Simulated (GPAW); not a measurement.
# MgI2 (2H monolayer): G0W0 on several meshes in GPAW

How does the mesh move the gap of MgI2 (2H monolayer)?

Program: GPAW 26.7.0. Level of theory: LDA and many-body steps on it, plane waves. Results are calculated unless marked as measured.

## (1) The structure

The cell holds 3 atoms: 1 Mg and 2 I. Cell: a = 3.981 Å, b = 3.981 Å, c = 14.600 Å, α = 90.0°, β = 90.0°, γ = 120.0°. Vacuum lies along c.

Structure file:

```
Mg I
1.0
     3.98069    0.00000    0.00000
    -1.99034    3.44737    0.00000
     0.00000    0.00000   14.60000
Mg I
1 2
Cartesian
  0.0000 2.2982 7.3000
  1.9903 1.1491 9.1214
  1.9903 1.1491 5.4786
```

The structure was relaxed with LDA. The runs that relaxed it are not among those shown. Spin-orbit coupling is left out unless a step names it.

## (2) Empty states on the mesh, 9×9×1 mesh, 335 bands

This step: GPAW 26.7.0; DFT, LDA, plane waves, PAW.

The sums over transitions need many empty states on a uniform mesh; this step solves for them.

Input file run.py:

```python
import json
import numpy as np
from gpaw.mpi import world
from gpaw import GPAW

calc = GPAW('gs.gpw').fixed_density(kpts={'size': (9, 9, 1), 'gamma': True},
    parallel={'domain': 1, 'band': 1},
    txt='nscf.txt')
calc.diagonalize_full_hamiltonian(nbands=335)
calc.write('full.gpw', mode='all')
res = {}
kpts = calc.get_ibz_k_points()
res['kpts'] = kpts
res['eigenvalues'] = [calc.get_eigenvalues(kpt=k) for k in range(len(kpts))]
res['n_electrons'] = calc.get_number_of_electrons()

if world.rank == 0:
    with open('result.json', 'w') as f:
        json.dump(res, f, default=lambda x: x.tolist())
```

Launch:

```
$ mpirun -n 4 gpaw python run.py
```

Numbers of over 12 decimals in the logs are rounded to 6 here.

What it wrote:

```text
Diagonalizing LCAO Hamiltonian
Converting LCAO to pw mode
convergence criteria:
- Maximum integral of absolute [eigenst]ate change: 4e-08 eV^2 / valence electron
maximum number of iterations: 100

SCF iterations
|iter     |     time |      energy | eigst |  dens |
|iter:   1|  |             | +0.48 |       |
|iter:   2|  |             | +0.02 |       |
|iter:   3|  |             | -0.93 |       |
[...]
|iter:  11|  |             | -6.89 |       |
|iter:  12|  |             | -7.35 |       |
|iter:  13|  |             | -7.58c|       |
SCF steps: 13
  __  _  _
 | _ |_)|_||  |
 |__||  | ||/\| - 26.7.0

Input parameters:
  mode=PW(ecut=450.000000),
  convergence={'density': 1e-06, 'bands': -3},
  gpts=array([20, 20, 72]),
  kpts=MonkhorstPack(size=(9, 9, 1), gamma=True),
  maxiter=100,
  nbands=19,
  occupations=Occupations(name='fermi-dirac', width=0.001, fixmagmom=False),
  parallel={'domain': 1, 'band': 1},
  xc=XC(name='LDA')
Matrix size: 4323x4323
# Writing to full.gpw (mode='all')
  [... matrices ...]

timing:  # [seconds]
  Total: 237.777  # ━━━━━━━━━━━━━━━━━━━━━━━━━━━━━━━━━━━━━━━━━━━━━━━━━━━━━━━━━
```

Run time: 4.1 min. Hardware: 4 MPI ranks of Arm Neoverse V1, shared host; peak memory 6.9 GiB; 16 min of CPU time.

Numbers from this step:

| Property | Result |
| --- | --- |
| gap | 2.867 eV |
| k of the valence top | 0, 0, 0 |
| k of the conduction bottom | 0.4444, 0, 0 |
| least direct gap | 3.040 eV |
| k points computed | 12 |
| lowest point of the top converged band, above the valence top | 78.5774 eV |

On this mesh the gap is 2.867 eV.

## (3) 9×9×1

Now the one-shot GW correction: screening in the RPA, then the self-energy of the levels asked for.

This step: G0W0 on LDA, plane waves, PAW.

Input file run.py:

```python
import json
import numpy as np
from gpaw.mpi import world
from gpaw.response.g0w0 import G0W0

gw = G0W0('full.gpw',
    filename='gw',
    kpts=[0, 9],
    bands=(10, 14),
    ecut=48,
    nbands=151,
    truncation='2D',
    integrate_gamma='sphere',
    q0_correction=True,
    frequencies={'type': 'nonlinear', 'domega0': 0.15, 'omega2': 15.0},
    eta=0.1,
    nblocksmax=True)
gw.calculate()
res = {mode: {k: v for k, v in r.items() if k != 'sigma_eskwn'}
       for mode, r in gw.all_results.items()}

if world.rank == 0:
    with open('result.json', 'w') as f:
        json.dump(res, f, default=lambda x: x.tolist())
```

Launch:

```
$ mpirun -n 4 gpaw python run.py
```

What it wrote:

```text
Using integrator: PointIntegrator
NonLinearFrequencyDescriptor(from 0.000 to 121.535 eV, 187 points)
Nonperiodic BCs:  [False False  True]
Using integrator: PointIntegrator
NonLinearFrequencyDescriptor(from 0.000 to 121.535 eV, 187 points)
Nonperiodic BCs:  [False False  True]
Applying analytical 2D correction to W:
    Evaluating Gamma point contribution to W on a 15x15x1 grid
  ___  _ _ _
 |   || | | |
 | | || | | |
 |__ ||_____|
 |___|

BZ k-points: Symmetries present (total): 12

  [... matrices ...]
81 k-points: 9 x 9 x 1 Monkhorst-Pack grid
12 k-points in the irreducible part of the Brillouin zone
       k-points in crystal coordinates                weights
   0:     0.00000000    0.00000000    0.00000000          1/81
   1:     0.11111111    0.00000000    0.00000000          6/81
   2:     0.22222222   -0.11111111    0.00000000          6/81
   3:     0.22222222    0.00000000    0.00000000          6/81
   4:     0.33333333   -0.11111111    0.00000000         12/81
   5:     0.33333333    0.00000000    0.00000000          6/81
   6:     0.33333333    0.33333333    0.00000000          2/81
   7:     0.44444444   -0.22222222    0.00000000          6/81
   8:     0.44444444   -0.11111111    0.00000000         12/81
   9:     0.44444444    0.00000000    0.00000000          6/81
          ...
  11:     0.44444444    0.44444444    0.00000000          6/81

Distributing spins, k-points and bands (1 x 2 x 4) over 1 process
Number of blocks: 4

Quasi particle states:
k-points (IBZ indices): [0, 9]
Band range: (10, 14)
  [... matrices ...]
Computational parameters:
Plane wave cut-off: 48 eV
Number of bands: 151
Coulomb cutoff: 2D
Broadening: 0.1 eV

fxc modes: GW
Kernel: RPA
Using full-frequency real axis integration
Summing all q:

Calculating screened Coulomb potential
2D Coulomb truncation
NonLinearFrequencyDescriptor(from 0.000 to 121.535 eV, 187 points)
Removing empty qpoint cache files...

Calculating chi0 body with:
    Ground state adapter containing:
    Number of spins: 1
    Number of kpoints: 81
    Number of irreducible kpoints: 12
    Number of completely occupied states: 12
    Number of partially occupied states: 12
    Occupied states memory: 5.2734375 M / cpu

    Linear response parametrization:
    q_c: [0.0, 0.0, 0.0]
    Number of frequency points: 187
    Planewave cutoff: 48.0
    Number of bands: 151
    Number of planewaves: 149
    Broadening (eta): 0.1
    comm.size: 4
    kncomm.size: 1
    blockcomm.size: 4

    Memory estimate of potentially large arrays:
        chi0_wGG: 15.837048 M / cpu
Integrating chi0 body.

Symmetries of q_c:
    Direct symmetries (Uq -> q): 12
    Indirect symmetries (TUq -> q): 12
In total 24 allowed symmetries.

  [... matrices ...]
12 groups of equivalent kpoints. 85.185185% reduction.

Integral kind: spectral function
Integrating chi0 head and wings.

Symmetries of q_c:
    Direct symmetries (Uq -> q): 12
    Indirect symmetries (TUq -> q): 12
In total 24 allowed symmetries.

  [... matrices ...]
12 groups of equivalent kpoints. 85.185185% reduction.

Integral kind: spectral function wings

Calculating chi0 body with:
    Ground state adapter containing:
    Number of spins: 1
    Number of kpoints: 81
    Number of irreducible kpoints: 12
    Number of completely occupied states: 12
    Number of partially occupied states: 12
    Occupied states memory: 5.2734375 M / cpu

[... the further q-points ...]

Results:
f:      Occupation numbers
eps:     KS-eigenvalues [eV]
vxc:     KS vxc [eV]
exx:     Exact exchange [eV]
sigma:   Self-energies [eV]
dsigma:  Self-energy derivatives
Z:       Renormalization factors
qp:      QP-energies [eV]

k-point 0 (0): (0.000, 0.000, 0.000)                GW
band       f     eps     vxc     exx   sigma  dsigma       Z      qp
                                                                   GW
  10   1.000  -1.648 -15.740 -17.986   1.464  -0.247   0.802  -2.275
  11   1.000  -1.648 -15.740 -17.986   1.464  -0.247   0.802  -2.275
  12   0.000   1.391 -11.166  -6.957  -2.567  -0.213   0.825   2.745
  13   0.000   3.468  -9.465  -5.243  -2.711  -0.203   0.831   4.724

k-point 1 (9): (0.444, 0.000, 0.000)                GW
band       f     eps     vxc     exx   sigma  dsigma       Z      qp
                                                                   GW
  10   1.000  -2.432 -14.891 -17.442   1.595  -0.268   0.789  -3.186
  11   1.000  -2.286 -14.640 -17.296   1.582  -0.256   0.796  -3.142
  12   0.000   1.218 -10.536  -6.323  -2.574  -0.224   0.817   2.557
  13   0.000   1.914  -9.212  -4.974  -2.856  -0.220   0.820   3.046
```

It took 2.7 min on 4 MPI ranks; peak memory 2.1 GiB.

Numbers from this step:

```yaml
g0w0_gap_on_the_points_computed: 4.832 eV
least_direct_g0w0_gap_on_the_computed_points: 5.020 eV
z_at_the_valence_top: 0.8016
z_at_the_conduction_bottom: 0.8169
starting_gap_on_the_mesh: 2.867 eV
k_of_the_valence_top: 0, 0, 0
k_of_the_conduction_bottom: 0.4444, 0, 0
```

The gap on the mesh goes from 2.87 eV to 4.83 eV, a correction of +1.97 eV.

## (4) Empty states on the mesh, 6×6×1 mesh, 161 bands

This step: DFT, LDA, plane waves, PAW.

Input file run.py:

```python
import json
import numpy as np
from gpaw.mpi import world
from gpaw import GPAW

calc = GPAW('gs.gpw').fixed_density(kpts={'size': (6, 6, 1), 'gamma': True},
    nbands=187,
    convergence={'bands': 161},
    txt='nscf.txt')
calc.write('full.gpw', mode='all')
res = {}
kpts = calc.get_ibz_k_points()
res['kpts'] = kpts
res['eigenvalues'] = [calc.get_eigenvalues(kpt=k) for k in range(len(kpts))]
res['n_electrons'] = calc.get_number_of_electrons()

if world.rank == 0:
    with open('result.json', 'w') as f:
        json.dump(res, f, default=lambda x: x.tolist())
```

Launch:

```
$ mpirun -n 4 gpaw python run.py
```

What it wrote:

```text
Diagonalizing LCAO Hamiltonian
Converting LCAO to pw mode
convergence criteria:
- Maximum integral of absolute [eigenst]ate change: 4e-08 eV^2 / valence electron
maximum number of iterations: 100

SCF iterations
|iter     |     time |      energy | eigst |  dens |
|iter:   1|  |             | +4.23 |       |
|iter:   2|  |             | +2.99 |       |
|iter:   3|  |             | +1.89 |       |
[...]
|iter:  14|  |             | -7.02 |       |
|iter:  15|  |             | -7.26 |       |
|iter:  16|  |             | -7.72c|       |
SCF steps: 16
  __  _  _
 | _ |_)|_||  |
 |__||  | ||/\| - 26.7.0

Input parameters:
  mode=PW(ecut=450.000000),
  convergence={'bands': 161},
  gpts=array([20, 20, 72]),
  kpts=MonkhorstPack(size=(6, 6, 1), gamma=True),
  maxiter=100,
  nbands=187,
  occupations=Occupations(name='fermi-dirac', width=0.001, fixmagmom=False),
  parallel={},
  xc=XC(name='LDA')
# Writing to full.gpw (mode='all')
  [... matrices ...]

timing:  # [seconds]
  Total: 0.049  # ━━━━━━━━━━━━━━━━━━━━━━━━━━━━━━━━━━━━━━━━━━━━━━━━━━━━━━━━━━━
```

It took 48 s on 4 MPI ranks; peak memory 0.99 GiB.

This step gave:

```
gap                                                           : 2.781 eV
k of the valence top                                          : 0, 0, 0
k of the conduction bottom                                    : 0.5, 0.5, 0
least direct gap                                              : 3.040 eV
k points computed                                             : 7
lowest point of the top converged band, above the valence top : 47.02 eV
```

On this mesh the gap is 2.781 eV.

## (5) 6×6×1

This step: G0W0 on LDA, plane waves, PAW.

Input file run.py:

```python
import json
import numpy as np
from gpaw.mpi import world
from gpaw.response.g0w0 import G0W0

gw = G0W0('full.gpw',
    filename='gw',
    kpts=[0, 6],
    bands=(10, 14),
    ecut=48,
    nbands=151,
    truncation='2D',
    integrate_gamma='sphere',
    q0_correction=True,
    frequencies={'type': 'nonlinear', 'domega0': 0.15, 'omega2': 15.0},
    eta=0.1,
    nblocksmax=True)
gw.calculate()
res = {mode: {k: v for k, v in r.items() if k != 'sigma_eskwn'}
       for mode, r in gw.all_results.items()}

if world.rank == 0:
    with open('result.json', 'w') as f:
        json.dump(res, f, default=lambda x: x.tolist())
```

Launch:

```
$ mpirun -n 4 gpaw python run.py
```

What it wrote:

```text
Using integrator: PointIntegrator
NonLinearFrequencyDescriptor(from 0.000 to 121.535 eV, 187 points)
Nonperiodic BCs:  [False False  True]
Using integrator: PointIntegrator
NonLinearFrequencyDescriptor(from 0.000 to 121.535 eV, 187 points)
Nonperiodic BCs:  [False False  True]
Applying analytical 2D correction to W:
    Evaluating Gamma point contribution to W on a 23x23x1 grid
  ___  _ _ _
 |   || | | |
 | | || | | |
 |__ ||_____|
 |___|

BZ k-points: Symmetries present (total): 12

  [... matrices ...]
36 k-points: 6 x 6 x 1 Monkhorst-Pack grid + [1/12,1/12,0.000000]
7 k-points in the irreducible part of the Brillouin zone
       k-points in crystal coordinates                weights
   0:     0.00000000    0.00000000    0.00000000          1/36
   1:     0.16666667    0.00000000    0.00000000          6/36
   2:     0.33333333   -0.16666667    0.00000000          6/36
   3:     0.33333333    0.00000000    0.00000000          6/36
   4:     0.33333333    0.33333333    0.00000000          2/36
   5:     0.50000000    0.33333333    0.00000000         12/36
   6:     0.50000000    0.50000000    0.00000000          3/36

Distributing spins, k-points and bands (1 x 2 x 4) over 1 process
Number of blocks: 4

Quasi particle states:
k-points (IBZ indices): [0, 6]
Band range: (10, 14)
  [... matrices ...]
Computational parameters:
Plane wave cut-off: 48 eV
Number of bands: 151
Coulomb cutoff: 2D
Broadening: 0.1 eV

fxc modes: GW
Kernel: RPA
Using full-frequency real axis integration
Summing all q:

Calculating screened Coulomb potential
2D Coulomb truncation
NonLinearFrequencyDescriptor(from 0.000 to 121.535 eV, 187 points)
Removing empty qpoint cache files...

Calculating chi0 body with:
    Ground state adapter containing:
    Number of spins: 1
    Number of kpoints: 36
[...]
q_c: [1.3877787807814457e-17, 1.3877787807814457e-17, 0.0]
    Number of frequency points: 187
    Planewave cutoff: 48.0
    Number of bands: 151
    Number of planewaves: 149
    Broadening (eta): 0.1
    comm.size: 4
    kncomm.size: 1
    blockcomm.size: 4

    Memory estimate of potentially large arrays:
        chi0_wGG: 15.837048 M / cpu
Integrating chi0 body.

Symmetries of q_c:
    Direct symmetries (Uq -> q): 12
    Indirect symmetries (TUq -> q): 12
In total 24 allowed symmetries.

  [... matrices ...]
7 groups of equivalent kpoints. 80.555556% reduction.

Integral kind: spectral function
Integrating chi0 head and wings.

Symmetries of q_c:
    Direct symmetries (Uq -> q): 12
    Indirect symmetries (TUq -> q): 12
In total 24 allowed symmetries.

  [... matrices ...]
7 groups of equivalent kpoints. 80.555556% reduction.

Integral kind: spectral function wings

Calculating chi0 body with:
    Ground state adapter containing:
    Number of spins: 1
    Number of kpoints: 36
    Number of irreducible kpoints: 7
    Number of completely occupied states: 12
    Number of partially occupied states: 12
[... the further q-points ...]

Results:
f:      Occupation numbers
eps:     KS-eigenvalues [eV]
vxc:     KS vxc [eV]
exx:     Exact exchange [eV]
sigma:   Self-energies [eV]
dsigma:  Self-energy derivatives
Z:       Renormalization factors
qp:      QP-energies [eV]

k-point 0 (0): (0.000, 0.000, 0.000)                GW
band       f     eps     vxc     exx   sigma  dsigma       Z      qp
                                                                   GW
  10   1.000  -1.648 -15.740 -17.997   1.480  -0.249   0.801  -2.270
  11   1.000  -1.648 -15.740 -17.997   1.480  -0.249   0.801  -2.270
  12   0.000   1.391 -11.166  -6.936  -2.597  -0.223   0.818   2.727
[...]
k-point 1 (6): (0.500, 0.500, 0.000)                GW
band       f     eps     vxc     exx   sigma  dsigma       Z      qp
                                                                   GW
[...]
12   0.000   1.133 -10.405  -6.217  -2.576  -0.224   0.817   2.450
  13   0.000   1.870  -9.235  -4.994  -2.868  -0.222   0.818   2.994
```

It took 51 s on 4 MPI ranks; peak memory 1.5 GiB.

This step gave:

```yaml
g0w0_gap_on_the_points_computed: 4.720 eV
least_direct_g0w0_gap_on_the_computed_points: 4.997 eV
z_at_the_valence_top: 0.8008
z_at_the_conduction_bottom: 0.8170
starting_gap_on_the_mesh: 2.781 eV
k_of_the_valence_top: 0, 0, 0
k_of_the_conduction_bottom: 0.5, 0.5, 0
```

Against G0W0 in GPAW (9×9×1 mesh, 151 bands, screening to 48 eV, full frequency, Hilbert transform), the gap moves by −0.112 eV.

## (6) The runs together

Times are wall times on 4 MPI ranks of Arm Neoverse V1, shared host, good to a factor of about two.

| run | mesh | bands | screening cutoff (eV) | DFT gap (eV) | gap on the mesh (eV) | direct (eV) | time |
| --- | --- | --- | --- | --- | --- | --- | --- |
| 9×9×1 | 9×9×1 | 151 | 48 | 2.867 | 4.832 | 5.020 | 2.7 min |
| 6×6×1 | 6×6×1 | 151 | 48 | 2.781 | 4.720 | 4.997 | 51 s |

## (7) Outcome

```json
{"9×9×1": "4.832 eV", "6×6×1": "4.720 eV", "known limits": "not at the basis limit; no spin-orbit coupling"}
```

**Reading.** 6×6×1: −0.112 eV against 9×9×1, −0.085 eV of it in the start. Bands and cutoff are finite, so the gap is not at the basis limit. The miss can reach some tenths of an eV and take either sign; the mesh is an error of its own. These stock PAW sets were not made for GW; the filled d or f shell of I lies in the frozen core, which bears on start and correction. In the G0W0 runs levels were corrected at 2 k points alone, so a gap called «on the mesh» is the least over those, and an edge elsewhere would be missed. The many-body steps are scalar-relativistic: spin-orbit coupling is not in them.

[Paths, hosts, dates, memory and timing lines, banners, echoed tables and standing remarks are left out of the program output.]

[Logs are printed without paths, hosts, clocks, repeated set-up lines and the standing remarks that a program may print on its own settings, such as how far it seeks lower states.]

[Runs of the session that timed out or met a known fault of the program may be left out.]

[Hosts, paths, dates, database ids (printed as entryN), source tags and the programs' standing remarks are cut or masked in the printed files.]
